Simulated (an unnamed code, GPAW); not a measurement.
# Work function of Te/Sr(100) at several levels

Aim: the work function of both faces of Te/Sr(100), and its spread over functionals and bases.

Program: GPAW 26.7.0 and the unnamed code. Level of theory: unnamed-code plane waves; slab in vacuum with a dipole correction, relaxation, in the first sound run; inputs show where later runs differ. Results are calculated unless marked as measured.

### Step 1. The starting structure

The cell holds 5 atoms: 4 Sr and 1 Te. Its edges and angles: a = 4.299 Å, b = 4.299 Å, c = 24.847 Å, α = 90.0°, β = 90.0°, γ = 90.0°. Vacuum lies along c.

Coordinates:

```cif
data_structure
_symmetry_space_group_name_H-M 'P 1'
_symmetry_Int_Tables_number 1
_cell_length_a 4.2992
_cell_length_b 4.2992
_cell_length_c 24.8474
_cell_angle_alpha 90.000
_cell_angle_beta 90.000
_cell_angle_gamma 90.000
_cell_volume 459.26
loop_
_atom_site_label
_atom_site_type_symbol
_atom_site_fract_x
_atom_site_fract_y
_atom_site_fract_z
_atom_site_occupancy
Sr1 Sr 0.50000 0.50000 0.28172 1
Sr2 Sr 0.00000 0.00000 0.40407 1
Sr3 Sr 0.50000 0.50000 0.52641 1
Sr4 Sr 0.00000 0.00000 0.64876 1
Te5 Te 0.50000 0.50000 0.71828 1
```

### Step 2. Relaxation

Forces are removed first; all later runs use this geometry. The lowest 2 atoms are held at bulk positions and keep their forces.

Input file input.yaml:

```yaml
crystal:
  lattice:
    - [4.2992092296, 0.0, 0.0]
    - [0.0, 4.2992092296, 0.0]
    - [0.0, 0.0, 24.8474004313]
  atoms:
    - { symbol: Sr, position: [0.5, 0.5, 0.2817196116] }
    - { symbol: Sr, position: [0.0, 0.0, 0.4040664144] }
    - { symbol: Sr, position: [0.5, 0.5, 0.5264132172] }
    - { symbol: Sr, position: [0.0, 0.0, 0.64876002] }
    - { symbol: Te, position: [0.5, 0.5, 0.7182803884] }
kpoints:
  mp_grid: { grid: [7, 7, 1] }
hamiltonian:
  xc: pbe
scf:
  occupations: { method: fermi_dirac, width: 0.1 }
efield:
  axis: 3
  dipole_correction: true
  ramp_width: 0.05
relax:
  f_tol: 0.02
  max_steps: 60
  constraints: [{ sites: [0, 1] }]
output:
  write_potential: true
  write_density: true
  volumetric_format: npy
```

The run is started by

```console
$ dft run input.yaml --threads 4 --pin off --max-ram 8192MiB --backend cpu --events-out ev --progress --plain --runs-dir out
```

Numbers of over 12 decimals in the logs are rounded to 6 here.

The log of the run:

```text
Engine: dft, x86_64-unknown-linux-gnu
Pseudopotentials: kind: paw
Pseudopotential: Sr, paw, valence charge 10, recommended cutoff 420 eV (normal), Sr.paw
Pseudopotential: Te, paw, valence charge 16, recommended cutoff 420 eV (normal), Te.paw
Functional definition: PBE
  parameter kappa = 0.804
  parameter beta = 0.066725
  exchange = pbe_x(kappa = kappa, mu = beta*pi^2/3)
  correlation = pbe_c(beta = beta)
Crystal: 5 atoms, lattice volume = 459.259 Å³
Basis set: ecut = 420 eV, 8931 PW (Γ), exchange–correlation on 60×60×360 points (8 copies of the dense FFT grid, shifted against one another)
Bands: 34, of which v1, the nominal top of the filled ones, is band 28 counted from 1 (27 counted from 0)
Symmetry: 8 space group operations
Space group: P4mm (ITA 99), of the structure as read, at distance tolerance 7.7e-5 Å
k-points: 10 of 49
Non-local potential: Sr, projectors of the file, l = 0: 3, l = 1: 2, l = 2: 2
Non-local potential: Te, projectors of the file, l = 0: 2, l = 1: 2, l = 2: 2, l = 3: 2
PAW form: soft (Blöchl's): semilocal exchange-correlation on the pseudo side does not see the compensation charge
PAW one-centre angular grid: Sr, 110 points (default); XC on 64 Gauss nodes
PAW one-centre angular grid: Te, 590 points (default); XC on 64 Gauss nodes
Initial density: superposition of atomic densities (neutral atoms: chi_scale 0, normalization atom), corrected by the library's trained network
Initial wavefunctions: pseudopotential atomic-orbital guess
Functional: x = pbe(κ = 0.804, μ = 0.219515), c = pbe(β = 0.066725)
SCF iter   1: F=—  HF=-21158.127719 eV  |F-HF|=—  |Δ(HF+E_count)|=         —  Δρ=3.27e-3  dr2=1.70e0  ethr=1.77e-3  p=-0.279 e·Å  D=-1.10e-1 V/Å  ΔV_dip=2.73 eV  dr2_dipole=6.24e-1  V_vac-E_F(+/−)=5.19/2.46 eV  ⟨swp⟩=15.0  Hψ=2137  notcnv=0
efield: sawtooth ramp at fractional position 0.9750 (placed from the atoms, in the widest stretch of the axis that holds none; the zero of the levels goes with the place), width 0.0500; the density the first Hamiltonian is built on has a dipole p = -0.279 e·Å; the dipole correction subtracts the counter field D = -1.10e-1 V/Å, which shifts the + side's vacuum level by +2.73 eV against the − side's; the planar-averaged density in the ramp window peaks in size at 5.4e-5 e/Å³
preconditioner: auto → LDOS  [metal: Δε(μ)=0.216 eV  Ē_g=2.117 eV  σ=0.100 eV  W_gap=0.41  n_scr=50 (ndim 8)  ℏωp=6.0 eV  f_vac=0.400  D(μ)=4.76/eV (n_scr^D=10)  β→1.0]
SCF iter   2: F=—  HF=-21158.082858 eV  |F-HF|=—  |Δ(HF+E_count)|=   4.49e-2  Δρ=2.15e-3  dr2=5.46e-1  ethr=1.77e-3  p=-0.316 e·Å  D=-1.25e-1 V/Å  ΔV_dip=3.10 eV  dr2_dipole=2.85e-1  V_vac-E_F(+/−)=5.69/2.60 eV  ⟨swp⟩=2.6  Hψ=444  notcnv=0
SCF iter   3: F=—  HF=-21158.067977 eV  |F-HF|=—  |Δ(HF+E_count)|=   1.49e-2  Δρ=3.75e-4  dr2=6.48e-3  ethr=9.75e-4  p=-0.298 e·Å  D=-1.17e-1 V/Å  ΔV_dip=2.92 eV  dr2_dipole=2.86e-3  V_vac-E_F(+/−)=5.49/2.57 eV  ⟨swp⟩=1.4  Hψ=345  notcnv=0
SCF iter   4: F=—  HF=-21158.068033 eV  |F-HF|=—  |Δ(HF+E_count)|=   5.55e-5  Δρ=1.85e-4  dr2=1.17e-3  ethr=1.16e-5  p=-0.301 e·Å  D=-1.19e-1 V/Å  ΔV_dip=2.95 eV  dr2_dipole=8.72e-4  V_vac-E_F(+/−)=5.49/2.54 eV  ⟨swp⟩=2.1  Hψ=396  notcnv=0
SCF iter   5: F=—  HF=-21158.068033 eV  |F-HF|=—  |Δ(HF+E_count)|=   4.39e-7  Δρ=8.10e-5  dr2=2.74e-4  ethr=2.09e-6  p=-0.301 e·Å  D=-1.19e-1 V/Å  ΔV_dip=2.95 eV  dr2_dipole=1.03e-4  V_vac-E_F(+/−)=5.49/2.54 eV  ⟨swp⟩=2.2  Hψ=445  notcnv=0
SCF iter   6: F=-21158.068022 eV  HF=-21158.068029 eV  |F-HF|=6.66e-6  |Δ(HF+E_count)|=   4.30e-6  Δρ=2.73e-5  dr2=8.88e-6  ethr=1.79e-8  p=-0.301 e·Å  D=-1.19e-1 V/Å  ΔV_dip=2.95 eV  dr2_dipole=1.59e-6  V_vac-E_F(+/−)=5.49/2.54 eV  ⟨swp⟩=13.7  Hψ=3759  notcnv=0
WARN: efield: at this solve's end the planar-averaged density reaches 2.06e-5 e/Å³ inside the ramp window [0.9348, 0.0652] (bound 1e-5 e/Å³); the window's nearer edge stands 5.38 Å from this solve's nearest atom along the axis. Its work functions, free energy, forces, stress, dipole, levels and responses can be off, and this figure does not tell by how much. A short vacuum, a low `basis.ecutwfc` or `basis.ecutrho_ratio` and negative occupations (`scf.occupations.method`) can put density there. See the manual's quickstart, § The vacuum guard
SCF 1 converged in 6 iterations: F = -21158.068022 eV  dr2 = 8.88e-6
  greatest PAW one-centre occupation: 0.998 electrons in one spin orbital (limit 2), on the Te atom at site 4 (counted from 0), in its partial waves of l = 2
relax step   1: F+E_penalty+E_count = -21158.06802229 eV  Δ(F+E_penalty+E_count) = +0.000e0 eV  max|allowed force component| = 1.429e0 eV/Å  Δτ_max = 0.0000 Å  (6 SCF iters, dr2 threshold 1.00e-5 eV, accepted)
Initial density: handed on by an earlier stage of this run
Initial wavefunctions: those handed on with the density
iter 1 solved again at ethr=4.70e-4 eV; its pass at ethr=3.10e-3 eV (dr2=2.63e-1 eV) is discarded
SCF iter   1: F=—  HF=-21158.574236 eV  |F-HF|=—  |Δ(HF+E_count)|=         —  Δρ=3.17e-3  dr2=2.66e-1  ethr=4.70e-4  p=-0.301 e·Å  D=-1.19e-1 V/Å  ΔV_dip=2.95 eV  dr2_dipole=3.10e-2  V_vac-E_F(+/−)=5.50/2.55 eV  ⟨swp⟩=1.0  Hψ=1478  notcnv=0
efield: sawtooth ramp at fractional position 0.9750 (handed on by an earlier solve), width 0.0500; the density the first Hamiltonian is built on has a dipole p = -0.301 e·Å; the dipole correction subtracts the counter field D = -1.19e-1 V/Å, which shifts the + side's vacuum level by +2.95 eV against the − side's; the planar-averaged density in the ramp window peaks in size at 2.3e-5 e/Å³
preconditioner: auto → LDOS  [metal: Δε(μ)=0.075 eV  Ē_g=2.221 eV  σ=0.100 eV  W_gap=0.18  n_scr=50 (ndim 8)  ℏωp=6.0 eV  f_vac=0.403  D(μ)=3.80/eV (n_scr^D=8)  β→1.0]
SCF iter   2: F=—  HF=-21158.571784 eV  |F-HF|=—  |Δ(HF+E_count)|=   2.45e-3  Δρ=3.18e-3  dr2=9.15e-1  ethr=4.70e-4  p=-0.283 e·Å  D=-1.12e-1 V/Å  ΔV_dip=2.77 eV  dr2_dipole=5.26e-1  V_vac-E_F(+/−)=5.25/2.47 eV  ⟨swp⟩=3.5  Hψ=788  notcnv=0  recentre
SCF iter   3: F=—  HF=-21158.539246 eV  |F-HF|=—  |Δ(HF+E_count)|=   3.25e-2  Δρ=1.27e-3  dr2=8.27e-2  ethr=4.70e-4  p=-0.288 e·Å  D=-1.13e-1 V/Å  ΔV_dip=2.82 eV  dr2_dipole=2.73e-2  V_vac-E_F(+/−)=5.37/2.56 eV  ⟨swp⟩=2.3  Hψ=503  notcnv=0
SCF iter   4: F=—  HF=-21158.533099 eV  |F-HF|=—  |Δ(HF+E_count)|=   6.15e-3  Δρ=4.54e-4  dr2=5.57e-3  ethr=1.48e-4  p=-0.296 e·Å  D=-1.17e-1 V/Å  ΔV_dip=2.90 eV  dr2_dipole=1.78e-3  V_vac-E_F(+/−)=5.45/2.55 eV  ⟨swp⟩=1.8  Hψ=366  notcnv=0
[...]
SCF 3 converged in 5 iterations: F = -21158.835530 eV  dr2 = 1.70e-5
relax step   3: F+E_penalty+E_count = -21158.83553015 eV  Δ(F+E_penalty+E_count) = -3.033e-1 eV  max|allowed force component| = 7.390e-1 eV/Å  Δτ_max = 0.1949 Å  (5 SCF iters, dr2 threshold 8.48e-5 eV, accepted)
[...]
relax step   4: F+E_penalty+E_count = -21158.97140423 eV  Δ(F+E_penalty+E_count) = -1.359e-1 eV  max|allowed force component| = 3.592e-1 eV/Å  Δτ_max = 0.1948 Å  (6 SCF iters, dr2 threshold 1.00e-4 eV, accepted)
[...]
relax step   5: F+E_penalty+E_count = -21159.02770016 eV  Δ(F+E_penalty+E_count) = -5.630e-2 eV  max|allowed force component| = 1.789e-1 eV/Å  Δτ_max = 0.1948 Å  (6 SCF iters, dr2 threshold 3.05e-5 eV, accepted)
[...]
relax step   6: F+E_penalty+E_count = -21159.05706210 eV  Δ(F+E_penalty+E_count) = -2.936e-2 eV  max|allowed force component| = 6.984e-2 eV/Å  Δτ_max = 0.1942 Å  (6 SCF iters, dr2 threshold 7.56e-6 eV, accepted)
[...]
relax step   7: F+E_penalty+E_count = -21159.07469268 eV  Δ(F+E_penalty+E_count) = -1.763e-2 eV  max|allowed force component| = 6.428e-2 eV/Å  Δτ_max = 0.1988 Å  (8 SCF iters, dr2 threshold 7.43e-7 eV, accepted)
[...]
relax step   8: F+E_penalty+E_count = -21159.08059532 eV  Δ(F+E_penalty+E_count) = -5.903e-3 eV  max|allowed force component| = 1.795e-2 eV/Å  Δτ_max = 0.1067 Å  (7 SCF iters, dr2 threshold 6.30e-7 eV, accepted)
[...]
relax step   9: F+E_penalty+E_count = -21159.08059561 eV  Δ(F+E_penalty+E_count) = -2.897e-7 eV  max|allowed force component| = 1.780e-2 eV/Å  Δτ_max = 0.0000 Å  (3 SCF iters, accepted)
SCF iter   1: F=—  HF=-21159.084541 eV  |F-HF|=—  |Δ(HF+E_count)|=         —  Δρ=1.21e-3  dr2=2.40e-2  ethr=2.41e-4  p=-0.098 e·Å  D=-3.86e-2 V/Å  ΔV_dip=0.96 eV  dr2_dipole=8.23e-5  V_vac-E_F(+/−)=3.54/2.58 eV  ⟨swp⟩=5.2  Hψ=889  notcnv=0
efield: sawtooth ramp at fractional position 0.9513 (handed on by an earlier solve), width 0.0500; the density the first Hamiltonian is built on has a dipole p = -0.098 e·Å; the dipole correction subtracts the counter field D = -3.86e-2 V/Å, which shifts the + side's vacuum level by +0.96 eV against the − side's; the planar-averaged density in the ramp window peaks in size at 9.0e-6 e/Å³
preconditioner: auto → LDOS  [metal: Δε(μ)=0.082 eV  Ē_g=2.846 eV  σ=0.100 eV  W_gap=0.20  n_scr=50 (ndim 8)  ℏωp=6.0 eV  f_vac=0.444  D(μ)=3.84/eV (n_scr^D=8)  β→1.0]
SCF iter   2: F=—  HF=-21159.087033 eV  |F-HF|=—  |Δ(HF+E_count)|=   2.49e-3  Δρ=9.84e-4  dr2=2.38e-2  ethr=4.28e-5  p=-0.083 e·Å  D=-3.28e-2 V/Å  ΔV_dip=0.81 eV  dr2_dipole=3.36e-3  V_vac-E_F(+/−)=3.37/2.56 eV  ⟨swp⟩=3.1  Hψ=777  notcnv=0
SCF iter   3: F=—  HF=-21159.082004 eV  |F-HF|=—  |Δ(HF+E_count)|=   5.03e-3  Δρ=2.61e-4  dr2=2.34e-3  ethr=4.25e-5  p=-0.102 e·Å  D=-4.01e-2 V/Å  ΔV_dip=1.00 eV  dr2_dipole=2.36e-4  V_vac-E_F(+/−)=3.56/2.56 eV  ⟨swp⟩=2.0  Hψ=589  notcnv=0
SCF iter   4: F=—  HF=-21159.081858 eV  |F-HF|=—  |Δ(HF+E_count)|=   1.46e-4  Δρ=6.88e-5  dr2=3.93e-5  ethr=4.18e-6  p=-0.101 e·Å  D=-3.99e-2 V/Å  ΔV_dip=0.99 eV  dr2_dipole=7.12e-6  V_vac-E_F(+/−)=3.55/2.56 eV  ⟨swp⟩=2.1  Hψ=395  notcnv=0
SCF iter   5: F=—  HF=-21159.081708 eV  |F-HF|=—  |Δ(HF+E_count)|=   1.49e-4  Δρ=2.73e-5  dr2=2.57e-5  ethr=7.01e-8  p=-0.101 e·Å  D=-3.98e-2 V/Å  ΔV_dip=0.99 eV  dr2_dipole=1.21e-5  V_vac-E_F(+/−)=3.55/2.56 eV  ⟨swp⟩=2.2  Hψ=474  notcnv=0
SCF iter   6: F=—  HF=-21159.081710 eV  |F-HF|=—  |Δ(HF+E_count)|=   1.30e-6  Δρ=1.83e-5  dr2=6.50e-6  ethr=4.59e-8  p=-0.101 e·Å  D=-3.98e-2 V/Å  ΔV_dip=0.99 eV  dr2_dipole=2.15e-6  V_vac-E_F(+/−)=3.55/2.56 eV  ⟨swp⟩=1.0  Hψ=340  notcnv=0
SCF iter   7: F=—  HF=-21159.081710 eV  |F-HF|=—  |Δ(HF+E_count)|=   3.43e-7  Δρ=4.29e-6  dr2=3.54e-7  ethr=1.16e-8  p=-0.101 e·Å  D=-3.97e-2 V/Å  ΔV_dip=0.99 eV  dr2_dipole=9.64e-8  V_vac-E_F(+/−)=3.55/2.56 eV  ⟨swp⟩=2.4  Hψ=518  notcnv=0
SCF iter   8: F=-21159.081710 eV  HF=-21159.081710 eV  |F-HF|=1.03e-9  |Δ(HF+E_count)|=   5.01e-9  Δρ=1.35e-6  dr2=1.29e-8  ethr=1.79e-10  p=-0.101 e·Å  D=-3.97e-2 V/Å  ΔV_dip=0.99 eV  dr2_dipole=4.07e-11  V_vac-E_F(+/−)=3.55/2.56 eV  ⟨swp⟩=11.3  Hψ=2822  notcnv=0
SCF 10 converged in 8 iterations: F = -21159.081710 eV  dr2 = 1.29e-8
relax step  10: F+E_penalty+E_count = -21159.08171014 eV  Δ(F+E_penalty+E_count) = -1.115e-3 eV  max|allowed force component| = 4.324e-3 eV/Å  Δτ_max = 0.0837 Å  (8 SCF iters, accepted)
NSCF: frozen V_eff on 10 k-points
the band table was solved once a step of the walk had ended and its energy, with any forces and stress, was formed, with the checks that follow a solve (1725 applications of the Hamiltonian). They found nothing against the state; the energy, forces and stress were not computed again (output.eigenvalues in the input reference)
WARN: The output density's exchange-correlation potential varies sharply where the density is thin. Do not read a vacuum level from v_tot or v_xc, or from such a field of the output density. On a cell that repeats whose density bears no net charge and no dipole along the vacuum's axis use v_es (v_loc + v_h of the components); under efield.dipole_correction with no amplitude use v_es + v_field, which holds any externa [...]
SCF converged after 8 iterations
Free energy (F): -21159.081710 eV
Harris-Foulkes:  -21159.081710 eV  (|F-HF|=1.03e-9)
Internal energy: -21158.951094 eV  (E = F + TS)
E sigma→0 (E₀):  -21159.016402 eV
Entropy (-TS):   -0.130617 eV (-26.123 meV/atom)
Fermi energy:    1.711024 eV
Dipole field:    D = -0.039738 V/Å  (p = -0.100855 e·Å, saw-weighted, corrected)
Work function:   Φ+ = 3.5471 eV   Φ− = 2.5596 eV
Levels:          The Fermi level and band energies are counted from a zero that moves with the ramp; work functions are not
--- Per-component energies (eV) ---
  E_band       = -1050.940924
  E_kinetic    = 1152.943048
  E_local      = -21057.836696  (includes V_loc(G=0)·N_el)
  E_nonlocal   = 501.074393
  E_hartree    = 9819.810088
  E_xc         = -812.438311
  E_vxc        = -745.435460  (∫ρ·V_xc dr)
  E_paw        = -15441.754607  (= ΣΔE_a)
  E_vpaw       = -543.776679  (= ΣTr[D̂ρ^β])
  E_aug_tail   = -0.000189  (compensation charges beyond the density's cutoff)
  E_efield     = 0.002004  (sawtooth field / dipole correction)
  E_vefield    = 2.472500  (∫n·V_field dr)
  E_ewald      = 4679.249176
  E_smearing   = -0.130617  (= −TS)
  E_closure    = -0.000000  (closes the sum)
  Σ components = -21159.081710   (vs F -21159.081710, Δ=0.00e0)
--- Forces (eV/Å), atoms counted from 1 ---
  atom   1  Sr    -0.00000000     0.00000000     0.09229193
  atom   2  Sr    -0.00000000     0.00000000    -0.09379176
  atom   3  Sr    -0.00000000     0.00000000    -0.00276795
  atom   4  Sr     0.00000000     0.00000000     0.00432423
  atom   5  Te    -0.00000000     0.00000000    -0.00002057
  max |Σ_I F_I| component: 3.59e-5 eV/Å
--- Band table (eV; the first three rows and the last of 10) ---
  k-point 0: bands = [... 24 lower, -0.4375, 0.2578, 0.2578, 0.5846, 1.9740, 2.1943, 2.3432, 2.9065, ... 2 higher]
  k-point 1: bands = [... 24 lower, -0.4838, -0.2638, 0.0235, 0.7776, 2.1952, 2.2703, 2.4818, 2.8995, ... 2 higher]
  k-point 2: bands = [... 24 lower, -0.6333, -0.4137, 0.2063, 1.2304, 1.9645, 2.3155, 2.5083, 2.8479, ... 2 higher]
  k-point 9: bands = [... 24 lower, -0.6016, 1.1828, 1.4882, 1.6746, 2.1458, 2.1802, 2.2935, 2.2964, ... 2 higher]
--- Relaxed structure (10 steps of the walk, 10 accepted, 0 SCFs on fresh bases) ---
  F+E_penalty+E_count = -21159.08171014 eV   max|allowed force component| = 4.324e-3 eV/Å
  atoms:
    - { symbol: Sr, position: [0.5, 0.5, 0.2817196116] }
    - { symbol: Sr, position: [0.0, 0.0, 0.4040664144] }
    - { symbol: Sr, position: [0.5, 0.5, 0.523077] }
    - { symbol: Sr, position: [0, 0.0, 0.643389] }
    - { symbol: Te, position: [0.5, 0.5, 0.665757] }
```

Run time: 26 s. Hardware: 4 threads of Intel Xeon Platinum 8488C (Sapphire Rapids), shared host; peak memory 0.84 GiB.

The steps of the relaxation:

| step | energy less that of the first step (eV) | largest force component (eV/Å) |
| --- | --- | --- |
| 1 | 0.0000 | 1.4290 |
| 2 | -0.4642 | 1.1651 |
| 3 | -0.7675 | 0.7390 |
| 4 | -0.9034 | 0.3592 |
| 5 | -0.9597 | 0.1789 |
| 6 | -0.9890 | 0.0698 |
| 7 | -1.0067 | 0.0643 |
| 8 | -1.0126 | 0.0179 |
| 9 | -1.0126 | 0.0178 |
| 10 | -1.0137 | 0.0043 |

The run keeps the 8 symmetry operations that it works with, so distortions that break them were not tested.

The atoms that moved most (Å):

| atom | dx | dy | dz | length |
| --- | --- | --- | --- | --- |
| Te5 | 0.000 | 0.000 | -1.305 | 1.305 |
| Sr4 | 0.000 | 0.000 | -0.133 | 0.133 |
| Sr3 | 0.000 | 0.000 | -0.083 | 0.083 |

Final coordinates:

```xyz
5
Lattice="4.2992 0.0000 0.0000 0.0000 4.2992 0.0000 0.0000 0.0000 24.8474" Properties=species:S:1:pos:R:3
Sr    2.1496    2.1496    7.0000
Sr    0.0000    0.0000   10.0400
Sr    2.1496    2.1496   12.9971
Sr    0.0000    0.0000   15.9865
Te    2.1496    2.1496   16.5423
```

Numbers from this step:

- free energy: -21159.0817 eV
- smearing term TS: 0.1306 eV
- gap by band count: 0.09679 eV
- symmetry operations: 8
- upper work function: 3.547 eV
- lower work function: 2.560 eV
- dipole along the normal: -0.1009 e·Å
- dipole field: -0.03974 V/Å
- vacuum level above: 5.258 eV
- vacuum level below: 4.271 eV

The electrostatic potential energy of an electron (with the applied field's), less the Fermi level, planar mean oscillates, so the rows of the table below give means over windows of 3.04 Å about each position, cut where the curve ends. Its maxima inside the range that stand out by 2 % of the span (Å: eV): 8.6: 0.857, 11.5: 0.618, 14.5: 0.452, 23.5: 3.55. Its minima: 7.0: -12.2, 10.1: -11.8, 13.0: -11.9, 16.0: -15.2.

Electrostatic potential energy of an electron (with the applied field's), less the Fermi level, planar mean against z; means over each step:

| z (Å) | electrostatic potential energy of an electron (with the applied field's), less the Fermi level, planar mean (eV) |
| --- | --- |
| 1.52 | 2.56 |
| 4.56 | 1.79 |
| 7.60 | -4.06 |
| 10.64 | -3.91 |
| 13.68 | -4.05 |
| 16.72 | -4.92 |
| 19.76 | 3.48 |
| 22.80 | 3.49 |

The valence density, planar mean oscillates, so the rows of the table below give means over windows of 3.04 Å about each position, cut where the curve ends. Its maxima inside the range that stand out by 2 % of the span (Å: e/Å³): 7.0: 0.359, 10.1: 0.360, 13.0: 0.363, 16.4: 1.07. Its minima: 8.6: 0.0461, 11.5: 0.0468, 14.4: 0.0436.

The valence density, planar mean by z; means over each step:

z (Å), valence density, planar mean (e/Å³) and a bar:
```
     1.52       0.00 
     4.56       0.01 #
     7.60       0.18 ############
    10.64       0.18 ############
    13.68       0.18 ############
    16.72       0.44 ##############################
    19.76       0.00 
    22.80       0.00
```

The relaxation lowered the energy of the cell by 1.01 eV.

(Continued in part 2 of 3.)

[Logs are printed without paths, hosts, clocks, repeated set-up lines and the standing remarks that a program may print on its own settings, such as how far it seeks lower states.]

[Hosts, paths, dates, database ids (printed as entryN), source tags and the programs' standing remarks are cut or masked in the printed files.]
